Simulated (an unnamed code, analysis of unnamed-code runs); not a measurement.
N3V (0) in C (Fd-3m): an excited state by ΔSCF. The cell holds 63 atoms: 60 C and 3 N. Cell: a = 7.108 Å, b = 7.108 Å, c = 7.108 Å, α = 90.0°, β = 90.0°, γ = 90.0°. It derives from C (space group Fd-3m). Nearest the centre at fractional (0.500, 0.500, 0.500): C60 at 1.65 Å, N23 at 1.69 Å, N16 at 1.70 Å, N38 at 1.70 Å, C28 at 2.49 Å, C27 at 2.49 Å, C50 at 2.49 Å, C19 at 2.49 Å. The calculation used plane-wave PAW DFT, HSE06; Delta-SCF with one electron moved between two levels, relaxation of all atoms (and 4 further levels or steps) in the unnamed code and analysis of the unnamed code runs 0.2.0, with cutoff 420 eV, 1×1×1 k-mesh, smearing width 0.01 eV, transition between two localised levels, KS gap 3.467 eV, participation (19.1978, 4.01211), PAW set soft 2, cell from the host's, relaxed in a run of its own in one of its runs. The zero-phonon energy (HSE06) is 2.73 eV and the vertical absorption is 2.90 eV. The vertical emission is 2.54 eV. The Stokes shift is 0.35 eV and the ΔQ is 0.36 amu½ Å. The Huang–Rhys factor on the line (ground state) is 1.7. The phonon energy of the effective mode is 107 meV and the radiative lifetime is 80 ns. It took 19 runs, 18 min in all on 4 threads of Arm Neoverse V1, shared host (the runs of this entry). N3V at charge 0 has its zero-phonon energy at 2.73 eV under HSE06, absorbs at 2.90 eV and emits at 2.54 eV. From the lower to the upper state's minimum the largest moves are about 0.05 Å, by C60, 1.7 Å from the defect's centre. The run is spin-polarised, with a total moment of 1.00 μB a cell (absolute 1.10). One k-point samples the zone, so gaps and level spacings can miss the band edges. The program's warnings: moment headroom below auto. The transition's oscillator strength, for one electron, is 0.02. Dipoles at one k-point of a small cell are rough, and the lifetime can be off by several times. What this leaves open: sampling at the zone centre alone can move energies of charged and open-shell states by tenths of an eV or more in cells of this size; the images are only 7.1 Å apart.

[Hosts, paths, dates, database ids (printed as entryN), source tags and the programs' standing remarks are cut or masked in the printed files.]
